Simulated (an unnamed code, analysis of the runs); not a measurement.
# Scatterers in a linear Bi chain, part 4 of 4

Aim: how strongly do single defects scatter electrons in this chain?

unnamed code; DFT PBE, plane waves, PAW; relaxation of a chain's period (the session's first sound run).

So far, transmission at the energy nearest the Fermi level, one spin: step 4 (transmission, 12 atoms, defect one atom moved sideways, not …) 2.97; step 7 (16 atoms, defect CCCC set into the chain) 1.99.

### 9. Relaxing the junction, 12 atoms, defect one Bi replaced by Si

This step: DFT PBE, plane waves, PAW; relaxation of a junction in a chain, ends held (unnamed code).

System of this step: linear Bi chain, one Bi replaced by Si. The cell holds 12 atoms: 11 Bi and 1 Si. Cell: a = 7.500 Å, b = 7.500 Å, c = 33.595 Å, α = 90.0°, β = 90.0°, γ = 90.0°. Regions: held atoms, 7 atoms (7 Bi); free atoms, 5 atoms (4 Bi and 1 Si). Vacuum lies along a and b. The structure's axis is c.

5 atoms at the defect are free to relax, while 7 stay where the perfect chain has them, so that the ends still repeat as a lead.

Input file input.yaml:

```yaml
crystal:
  lattice:
    - [7.5, 0.0, 0.0]
    - [0.0, 7.5, 0.0]
    - [0.0, 0.0, 33.5948875108]
  atoms:
    - { symbol: Bi, position: [0.5, 0.5, 0.0] }
    - { symbol: Bi, position: [0.5, 0.5, 0.08498537] }
    - { symbol: Bi, position: [0.5, 0.5, 0.169970741] }
    - { symbol: Bi, position: [0.5, 0.5, 0.254956111] }
    - { symbol: Bi, position: [0.5, 0.5, 0.339941482] }
    - { symbol: Bi, position: [0.5, 0.5, 0.424926852] }
    - { symbol: Si, position: [0.5, 0.5, 0.5] }
    - { symbol: Bi, position: [0.5, 0.5, 0.575073148] }
    - { symbol: Bi, position: [0.5, 0.5, 0.660058518] }
    - { symbol: Bi, position: [0.5, 0.5, 0.745043889] }
    - { symbol: Bi, position: [0.5, 0.5, 0.830029259] }
    - { symbol: Bi, position: [0.5, 0.5, 0.91501463] }
kpoints:
  mp_grid: { grid: [1, 1, 2] }
scf:
  occupations: { method: fermi_dirac, width: 0.05 }
hamiltonian:
  xc: pbe
relax:
  constraints: [{ sites: [0, 1, 2, 3, 9, 10, 11] }]
  f_tol: 0.03
  max_steps: 40
```

Started as:

```sh
dft run input.yaml --threads 4 --pin off --max-ram 8192MiB --backend cpu --events-out ev --progress --plain --runs-dir out
```

Numbers of over 12 decimals in the logs are rounded to 6 here.

Output:

```text
[...]
Crystal: 12 atoms, lattice volume = 1889.712 Å³
Basis set: ecut = 420 eV, 36993 PW (Γ), exchange–correlation on 108×108×450 points (8 copies of the dense FFT grid, shifted against one another)
Bands: 102, of which v1, the nominal top of the filled ones, is band 85 counted from 1 (84 counted from 0)
Symmetry: 16 space group operations
[...]
k-points: 2
[...]
SCF iter   1: F=—  HF=-136983.112828 eV  |F-HF|=—  |Δ(HF+E_count)|=         —  Δρ=2.03e-3  dr2=1.63e0  ethr=1.77e-3  ⟨swp⟩=6.5  Hψ=761  notcnv=0  defer=3
[...]
SCF iter   6: F=-136983.055921 eV  HF=-136983.055921 eV  |F-HF|=7.16e-7  |Δ(HF+E_count)|=   4.27e-6  Δρ=4.62e-6  dr2=1.36e-6  ethr=1.33e-8  ⟨swp⟩=5.0  Hψ=695  notcnv=0
SCF 1 converged in 6 iterations: F = -136983.055921 eV  dr2 = 1.36e-6
[...]
relax step   1: F+E_penalty+E_count = -136983.05592050 eV  Δ(F+E_penalty+E_count) = +0.000e0 eV  max|allowed force component| = 3.343e-1 eV/Å  Δτ_max = 0.0000 Å  (6 SCF iters, dr2 threshold 2.25e-5 eV, accepted)
[...]
SCF iter   5: F=-136983.068369 eV  HF=-136983.068369 eV  |F-HF|=7.69e-8  |Δ(HF+E_count)|=   4.60e-7  Δρ=3.81e-6  dr2=3.37e-7  ethr=4.13e-9  ⟨swp⟩=5.0  Hψ=741  notcnv=0
SCF 2 converged in 5 iterations: F = -136983.068369 eV  dr2 = 3.37e-7
relax step   2: F+E_penalty+E_count = -136983.06836906 eV  Δ(F+E_penalty+E_count) = -1.245e-2 eV  max|allowed force component| = 6.884e-2 eV/Å  Δτ_max = 0.0452 Å  (5 SCF iters, dr2 threshold 6.99e-6 eV, accepted)
SCF iter   1: F=—  HF=-136983.070311 eV  |F-HF|=—  |Δ(HF+E_count)|=         —  Δρ=9.48e-5  dr2=5.44e-4  ethr=5.19e-6  ⟨swp⟩=3.0  Hψ=466  notcnv=0  defer=9
[...]
SCF iter   5: F=-136983.069166 eV  HF=-136983.069166 eV  |F-HF|=5.36e-9  |Δ(HF+E_count)|=   7.66e-8  Δρ=7.88e-7  dr2=1.19e-8  ethr=5.92e-11  ⟨swp⟩=5.5  Hψ=782  notcnv=0
SCF 3 converged in 5 iterations: F = -136983.069166 eV  dr2 = 1.19e-8
relax step   3: F+E_penalty+E_count = -136983.06916648 eV  Δ(F+E_penalty+E_count) = -7.974e-4 eV  max|allowed force component| = 2.159e-2 eV/Å  Δτ_max = 0.0100 Å  (5 SCF iters, accepted)
SCF converged after 5 iterations
Free energy (F): -136983.069166 eV
[...]
Internal energy: -136983.033762 eV  (E = F + TS)
E sigma→0 (E₀):  -136983.051464 eV
Entropy (-TS):   -0.035405 eV (-2.950 meV/atom)
Fermi energy:    -1.552152 eV
[...]
--- Forces (eV/Å), atoms counted from 1 ---
  atom   1  Bi     0.00000000     0.00000000     0.00000000
  atom   2  Bi     0.00000000     0.00000000     0.03256997
  atom   3  Bi    -0.00000000     0.00000000    -0.12709588
  atom   4  Bi     0.00000000     0.00000000     0.05306137
  atom   5  Bi    -0.00000000     0.00000000    -0.00243834
  atom   6  Bi     0.00000000     0.00000000    -0.02158582
  atom   7  Si     0.00000000    -0.00000000     0.00000000
  atom   8  Bi     0.00000000     0.00000000     0.02158582
  atom   9  Bi    -0.00000000     0.00000000     0.00243834
  atom  10  Bi     0.00000000     0.00000000    -0.05306137
  atom  11  Bi     0.00000000     0.00000000     0.12709588
  atom  12  Bi     0.00000000     0.00000000    -0.03256997
  max |Σ_I F_I| component: 1.39e-17 eV/Å
--- Relaxed structure (3 steps of the walk, 3 accepted, 0 SCFs on fresh bases) ---
  F+E_penalty+E_count = -136983.06916648 eV   max|allowed force component| = 2.159e-2 eV/Å
  atoms:
    - { symbol: Bi, position: [0.5, 0.5, 0.0] }
    - { symbol: Bi, position: [0.5, 0.5, 0.08498537] }
    - { symbol: Bi, position: [0.5, 0.5, 0.169970741] }
    - { symbol: Bi, position: [0.5, 0.5, 0.254956111] }
    - { symbol: Bi, position: [0.5, 0.5, 0.338896] }
    - { symbol: Bi, position: [0.5, 0.5, 0.425216] }
    - { symbol: Si, position: [0.5, 0.5, 0.5] }
    - { symbol: Bi, position: [0.5, 0.5, 0.574784] }
    - { symbol: Bi, position: [0.5, 0.5, 0.661104] }
    - { symbol: Bi, position: [0.5, 0.5, 0.745043889] }
    - { symbol: Bi, position: [0.5, 0.5, 0.830029] }
    - { symbol: Bi, position: [0.5, 0.5, 0.91501463] }
```

The job ended after 14 s (4 threads of Arm Neoverse V1, shared host; peak memory 2.3 GiB).

Step by step:

| step | energy less that of the first step (eV) | largest force component (eV/Å) |
| --- | --- | --- |
| 1 | 0.0000 | 0.3343 |
| 2 | -0.0124 | 0.0688 |
| 3 | -0.0132 | 0.0216 |

Forces are held to the 16 operations that the run works with; a distortion that breaks them can't arise in this run.

The atoms that moved most (Å):

| atom | dx | dy | dz | length |
| --- | --- | --- | --- | --- |
| Bi5 | 0.000 | 0.000 | -0.035 | 0.035 |
| Bi9 | 0.000 | 0.000 | 0.035 | 0.035 |
| Bi8 | 0.000 | 0.000 | -0.010 | 0.010 |
| Bi6 | 0.000 | 0.000 | 0.010 | 0.010 |

Numbers from this step:

```yaml
energy_at_zero_smearing: -136983.0515 eV
```

The largest force component on a free atom ends at 0.022 eV/Å, under the limit of 0.03. Si ends nearest to Bi at 2.51 Å and Bi at 2.51 Å.

### 10. Transmission, 12 atoms, defect one Bi replaced by Si

This step: DFT PBE, plane waves, PAW; transmission of a junction in a chain (unnamed code).

The transmission is computed for this geometry in the same way.

Input file input.yaml:

```yaml
crystal:
  lattice:
    - [7.5, 0.0, 0.0]
    - [0.0, 7.5, 0.0]
    - [0.0, 0.0, 33.5948875108]
  atoms:
    - { symbol: Bi, position: [0.5, 0.5, 0.0] }
    - { symbol: Bi, position: [0.5, 0.5, 0.08498537] }
    - { symbol: Bi, position: [0.5, 0.5, 0.169970741] }
    - { symbol: Bi, position: [0.5, 0.5, 0.254956111] }
    - { symbol: Bi, position: [0.5, 0.5, 0.3388955524] }
    - { symbol: Bi, position: [0.5, 0.5, 0.4252160605] }
    - { symbol: Si, position: [0.5, 0.5, 0.5] }
    - { symbol: Bi, position: [0.5, 0.5, 0.5747839395] }
    - { symbol: Bi, position: [0.5, 0.5, 0.6611044476] }
    - { symbol: Bi, position: [0.5, 0.5, 0.745043889] }
    - { symbol: Bi, position: [0.5, 0.5, 0.830029259] }
    - { symbol: Bi, position: [0.5, 0.5, 0.91501463] }
kpoints:
  mp_grid: { grid: [1, 1, 4] }
scf:
  occupations: { method: fermi_dirac, width: 0.05 }
hamiltonian:
  xc: pbe
output:
  transmission:
    e_range: [-2, 2]
    de: 0.035
    kmesh: [1, 1]
    reduced_basis: true
    leads: [[11, 0]]
  dos: { projected: true, e_range: [-4, 3] }
  write_potential: true
  write_density: true
  volumetric_format: npy
```

Output:

```text
[...]
Crystal: 12 atoms, lattice volume = 1889.712 Å³
Basis set: ecut = 420 eV, 36993 PW (Γ)
Bands: 102, of which v1, the nominal top of the filled ones, is band 85 counted from 1 (84 counted from 0)
Symmetry: 16 space group operations
[...]
k-points: 3 of 4
[...]
SCF iter   1: F=—  HF=-136983.044891 eV  |F-HF|=—  |Δ(HF+E_count)|=         —  Δρ=2.48e-3  dr2=1.90e0  ethr=1.77e-3  ⟨swp⟩=6.3  Hψ=1124  notcnv=0  defer=1
[...]
SCF iter   8: F=-136982.955370 eV  HF=-136982.955370 eV  |F-HF|=8.15e-10  |Δ(HF+E_count)|=   3.04e-8  Δρ=6.52e-7  dr2=1.28e-8  ethr=5.92e-11  ⟨swp⟩=11.7  Hψ=980  notcnv=0
SCF 1 converged in 8 iterations: F = -136982.955370 eV  dr2 = 1.28e-8
[...]
transmission: 42 of 252 steps passed
transmission: 84 of 252 steps passed
[...]
transmission: 252 of 252 steps passed
[...]
SCF converged after 8 iterations
Free energy (F): -136982.955370 eV
[...]
Internal energy: -136982.857273 eV  (E = F + TS)
E sigma→0 (E₀):  -136982.906321 eV
Entropy (-TS):   -0.098097 eV (-8.175 meV/atom)
Fermi energy:    -1.536017 eV
[...]
--- Band table (eV) ---
  k-point 0: bands = [... 81 lower, -1.9155, -1.7937, -1.7937, -1.7619, -1.7619, -0.9734, -0.9734, -0.8060, ... 13 higher]
  k-point 1: bands = [... 81 lower, -1.9732, -1.9732, -1.5728, -1.5728, -1.4219, -1.1298, -1.1298, -0.6542, ... 13 higher]
  k-point 2: bands = [... 81 lower, -2.1460, -2.1460, -1.4004, -1.4004, -1.3047, -1.3047, -0.9183, -0.6224, ... 13 higher]
--- Transmission ---
  basis      : 497 plane waves across, 42 finite elements along
  points     : 1, standing for a mesh of 1 x 1
[...]
filled         : 1.0 meV over the level at which it is neutral
    channels       : 3.000000e0 a spin
[...]
junction   : crystal 0 to crystal 0, 1.43 to 32.17 Å
    transmission   : 2.755112e0 a spin
[...]
conductance    : 3.7909e14 S/m² at 300 K (3.7905e14 on every other energy)
[...]
resistance     : 2.1796e-4 Ω µm² beyond half of each lead's own
```

Run time: 43 s. Hardware: 4 threads; peak memory 3.1 GiB; 2.6 min of CPU time.

This step gave:

- energy at zero smearing: -136982.9063 eV
- transmission at the energy nearest the Fermi level, one spin: 2.755
- step of the lead's Hamiltonian: 33.9 meV
- conductance of the junction: 2.752 G₀

The transmission, one spin by energy, zero at the Fermi level:

energy (eV), transmission, one spin and a bar from the least value:
```
    -2.00       0.94 
    -1.90       0.93 
    -1.79       0.93 
    -1.69       0.93 
    -1.58       0.92 
    -1.54       2.56 #########################
    -1.48       1.95 ################
    -1.37       2.38 ######################
    -1.23       2.71 ###########################
    -1.12       2.81 #############################
    -1.02       2.88 ##############################
    -0.92       2.90 ##############################
    -0.81       2.89 ##############################
    -0.70       2.88 ##############################
    -0.60       2.88 ##############################
    -0.49       2.89 ##############################
    -0.39       2.88 ##############################
    -0.28       2.86 #############################
    -0.18       2.83 #############################
    -0.07       2.79 ############################
    -0.01       2.76 ############################
     0.07       2.72 ###########################
     0.17       2.66 ##########################
     0.28       2.60 #########################
     0.38       2.52 ########################
     0.48       2.44 #######################
     0.59       2.36 ######################
     0.69       2.30 #####################
     0.80       2.25 ####################
     0.91       2.21 ####################
     1.01       2.19 ###################
     1.11       2.17 ###################
     1.22       2.15 ###################
     1.36       2.07 #################
     1.47       1.97 ################
     1.57       1.79 #############
     1.68       1.55 ##########
     1.78       1.25 #####
     1.89       0.94 
     1.99       0.95
```

Open channels of the lead, one spin against energy, zero at the Fermi level:

| energy (eV) | open channels of the lead, one spin |
| --- | --- |
| -2.00 | 1 |
| -1.90 | 1 |
| -1.79 | 1 |
| -1.69 | 1 |
| -1.58 | 1 |
| -1.48 | 3 |
| -1.37 | 3 |
| -1.23 | 3 |
| -1.12 | 3 |
| -1.02 | 3 |
| -0.92 | 3 |
| -0.81 | 3 |
| -0.70 | 3 |
| -0.60 | 3 |
| -0.49 | 3 |
| -0.39 | 3 |
| -0.28 | 3 |
| -0.18 | 3 |
| -0.07 | 3 |
| -0.01 | 3 |
| 0.07 | 3 |
| 0.17 | 3 |
| 0.28 | 3 |
| 0.38 | 3 |
| 0.48 | 3 |
| 0.59 | 3 |
| 0.69 | 3 |
| 0.80 | 3 |
| 0.91 | 3 |
| 1.01 | 3 |
| 1.11 | 3 |
| 1.22 | 3 |
| 1.36 | 3 |
| 1.47 | 3 |
| 1.57 | 3 |
| 1.68 | 3 |
| 1.78 | 3 |
| 1.89 | 1 |
| 1.99 | 1 |

Projected DOS an atom over height of the atomic layer and energy from the Fermi level. Layers: Bi Bi Bi Bi Bi Bi Si Bi Bi Bi Bi Bi (hydrogen named only where alone); broadened by a Gaussian of 0.15 eV, since few k-points sample the long cell.

Values in states/eV, 22 rows by 12 columns, each cell a mean:
```
0.74 0.96 1.55 1.58 1.02 0.48 0.61 0.48 1.02 1.58 1.55 0.96
0.82 0.66 0.84 1.13 0.95 0.45 0.46 0.45 0.95 1.13 0.84 0.66
1.41 0.74 0.48 1.10 1.16 0.53 0.58 0.53 1.16 1.10 0.48 0.74
0.73 0.93 0.68 0.71 1.04 0.66 0.51 0.66 1.04 0.71 0.68 0.93
0.43 1.12 0.91 0.52 1.12 0.78 0.54 0.78 1.12 0.52 0.91 1.12
0.96 0.89 1.07 0.76 1.03 1.01 0.65 1.01 1.03 0.76 1.07 0.89
1.13 0.81 1.11 0.85 0.96 1.15 0.65 1.15 0.96 0.85 1.11 0.81
0.94 0.96 0.97 0.92 0.90 1.17 0.66 1.17 0.90 0.92 0.97 0.96
1.08 1.12 1.06 1.13 1.01 1.24 0.98 1.24 1.01 1.13 1.06 1.12
1.14 1.29 1.20 1.20 1.13 1.35 1.31 1.35 1.13 1.20 1.20 1.29
1.71 1.71 1.54 1.55 1.72 1.87 1.74 1.87 1.72 1.55 1.54 1.71
2.31 2.20 2.11 2.46 2.51 1.94 1.58 1.94 2.51 2.46 2.11 2.20
1.51 1.51 1.55 1.67 1.44 0.89 0.71 0.89 1.44 1.67 1.55 1.51
0.25 0.31 0.36 0.30 0.21 0.21 0.23 0.21 0.21 0.30 0.36 0.31
0.13 0.18 0.25 0.20 0.14 0.16 0.21 0.16 0.14 0.20 0.25 0.18
0.11 0.17 0.24 0.24 0.17 0.12 0.17 0.12 0.17 0.24 0.24 0.17
0.13 0.15 0.19 0.18 0.15 0.11 0.15 0.11 0.15 0.18 0.19 0.15
0.25 0.22 0.16 0.13 0.16 0.21 0.23 0.21 0.16 0.13 0.16 0.22
0.29 0.27 0.22 0.19 0.21 0.22 0.24 0.22 0.21 0.19 0.22 0.27
0.32 0.31 0.30 0.27 0.27 0.24 0.25 0.24 0.27 0.27 0.30 0.31
0.40 0.40 0.40 0.38 0.38 0.33 0.32 0.33 0.38 0.38 0.40 0.40
0.26 0.26 0.25 0.24 0.24 0.21 0.19 0.21 0.24 0.24 0.25 0.26
```
Columns: height of the atomic layer (Å) from 0 to 30.7 (not evenly spaced); rows upwards: energy from the Fermi level (eV) from -3.98 to 1.47.

The conductance is 2.75 G₀, with 3 channels a spin open in the lead. The lead's Hamiltonian steps by 33.9 meV, which the program calls too much for a lead.

### 11. Landauer integrals, 12 atoms (run 2)

This step: Landauer integrals over the computed T(E), interpolated linearly between its energies (analysis of the runs above).

This step gave:

```yaml
conductance_at_300_k_interpolated_from_t_e: 2.752 G₀
thermopower_at_300_k: 1.266 μV/K
lorenz_number_over_l0: 0.9986
```

T(E) held rigid; rough near sharp steps of T(E). Table of conductance at 300 K by shift of the leads' level:

| shift of the leads' level (eV) | conductance at 300 K (G₀) |
| --- | --- |
| -1.6 | 1.21 |
| -1.4 | 2.25 |
| -1.2 | 2.74 |
| -1.0 | 2.88 |
| -0.8 | 2.89 |
| -0.6 | 2.88 |
| -0.4 | 2.88 |
| -0.2 | 2.84 |
| 0.0 | 2.75 |
| 0.2 | 2.64 |
| 0.4 | 2.50 |
| 0.6 | 2.36 |
| 0.8 | 2.25 |
| 1.0 | 2.19 |
| 1.2 | 2.15 |
| 1.4 | 2.03 |
| 1.6 | 1.72 |

T(E) held rigid; rough near sharp steps of T(E). Table of thermopower at 300 K by shift of the leads' level:

shift of the leads' level (eV), thermopower at 300 K (μV/K) and a bar from the least value:
```
     -1.6      -46.8 
     -1.4      -11.5 ###################
     -1.2       -3.2 #######################
     -1.0       -0.9 #########################
     -0.8        0.3 #########################
     -0.6       -0.1 #########################
     -0.4        0.2 #########################
     -0.2        0.9 ##########################
      0.0        1.3 ##########################
      0.2        1.7 ##########################
      0.4        2.2 ##########################
      0.6        2.1 ##########################
      0.8        1.3 ##########################
      1.0        0.7 #########################
      1.2        1.1 ##########################
      1.4        3.5 ###########################
      1.6        9.2 ##############################
```

The two levels move by half the bias each and T(E) is held rigid. The current from the zero-bias T(E) by bias:

| bias (V) | current from the zero-bias T(E) (μA) |
| --- | --- |
| 0.000 | 0 |
| 0.100 | 21.3 |
| 0.200 | 42.6 |
| 0.300 | 63.9 |
| 0.400 | 85.2 |
| 0.500 | 106 |
| 0.600 | 127 |
| 0.700 | 149 |
| 0.800 | 169 |
| 0.900 | 190 |
| 1.000 | 211 |
| 1.100 | 231 |
| 1.200 | 252 |
| 1.300 | 272 |
| 1.400 | 292 |
| 1.500 | 312 |
| 1.600 | 332 |
| 1.700 | 352 |
| 1.800 | 372 |
| 1.900 | 392 |
| 2.000 | 411 |

The thermopower is 1.27 μV/K. The Lorenz ratio is 1.00, where the Wiedemann-Franz law gives 1. Moving the level by up to 0.1 eV either way gives 1.1 to 1.5 μV/K.

### 12. What came out

| Quantity | Value |
| --- | --- |
| conductance of the perfect wire | 3.00 G₀ |
| conductance, one atom moved sideways, not relaxed | 2.97 G₀ |
| thermopower, one atom moved sideways, not relaxed | 0.0472 μV/K |
| conductance, CCCC set into the chain | 1.99 G₀ |
| thermopower, CCCC set into the chain | 0.0475 μV/K |
| conductance, one Bi replaced by Si | 2.75 G₀ |
| thermopower, one Bi replaced by Si | 1.27 μV/K |

The lowest conductance comes with CCCC set into the chain (1.99 G₀) and the highest with one atom moved sideways, not relaxed (2.97 G₀). With one atom moved sideways, not relaxed, 99 % of the conductance of that run's own lead (3.00 G₀) is left, so it scatters little at the Fermi level. With CCCC set into the chain, 66 % of the conductance of that run's own lead (3.00 G₀) is left. With one Bi replaced by Si, 92 % of the conductance of that run's own lead (3.00 G₀) is left, so it scatters little at the Fermi level. Transport is coherent and elastic here: the atoms are frozen, so scattering by vibrations plays no part. The free region is short: held atoms still bear up to 0.5 eV/Å after a relaxation, and in that cell it isn't centred on the defect. Spin-orbit coupling is left out, which matters for the bands of heavy atoms. In 2 runs the program finds the step of the lead's Hamiltonian too large, so longer leads may change the transmission. A cell with an odd number of electrons ran without spin; a level of the scatterer near the Fermi level could split if spin were allowed. The lead's cell of one atom keeps the chain straight and evenly spaced; a zigzag or dimerised form may lie lower.

[Logs are printed without paths, hosts, clocks, repeated set-up lines and the standing remarks that a program may print on its own settings, such as how far it seeks lower states.]

[Hosts, paths, dates, database ids (printed as entryN), source tags and the programs' standing remarks are cut or masked in the printed files.]
